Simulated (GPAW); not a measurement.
# Calculated records

**Work function of 1T-SrClBr monolayer at several levels**

The cell holds 3 atoms: 1 Br, 1 Sr and 1 Cl. Its edges and angles: a = 4.517 Å, b = 4.517 Å, c = 16.985 Å, α = 90.0°, β = 90.0°, γ = 120.0°. Vacuum lies along c.

```yaml
method: GPAW, PAW setups; slab in vacuum (and 2 further levels or steps)
program: GPAW 26.7.0
settings_of_one_run: mode pw, cutoff 400 eV, PBE, k mesh (9, 9), fermi-dirac smearing, smearing width 0.05 eV, nbands 160, dipole on, probe 4.8 Å, vac 7 Å
cost: 9 runs, 21 min in all on 1 thread of Intel Xeon Platinum 8259CL at 2.50GHz (Skylake/Cascade Lake), shared host (the runs of this entry)
notes: The levels nearest the Fermi level on the mesh lie 5.30 eV apart, so the slab is gapped there: the smearing puts the Fermi level inside the gap, and from either face the ionisation energy is the work function plus 2.5 eV. Both are Kohn-Sham levels on the mesh, and semilocal gaps are too small, so the affinity tends to come out too large and the ionisation energy too small. Work functions of a gapped slab move with the place of the Fermi level in the gap; over the runs without a planted fault the highest filled level on the mesh lies 7.34 (revPBE) to 7.71 eV (vdW-DF2) under the upper vacuum level. The relaxation of atoms and cell ran in a fully periodic cell without the dipole layer, so the atoms of this polar layer felt a small spurious field. The layer’s cell and atoms come from the relaxation; spin-orbit coupling and temperature are left out.
work_function_upper_and_lower_face_fermi_level_placed_in_the_gap_by_the_smearing: 4.897 and 5.328 eV
ionisation_energy_from_the_upper_face_highest_filled_level_on_the_mesh: 7.42 eV
electron_affinity_from_the_upper_face_lowest_empty_kohn_sham_level_on_the_mesh: 2.12 eV
dipole_along_the_normal: 0.0420 e Å
```

With plane waves and PBE the ionisation energy from the upper face is 7.42 eV and the Kohn-Sham electron affinity 2.12 eV. The two faces differ by 0.43 eV, the step that the slab's dipole makes (e p/(ε0 A) gives 0.43 eV), so the dipole layer is needed.

[Logs are printed without paths, hosts, clocks, repeated set-up lines and the standing remarks that a program may print on its own settings, such as how far it seeks lower states.]

[Hosts, paths, dates, database ids (printed as entryN), source tags and the programs' standing remarks are cut or masked in the printed files.]
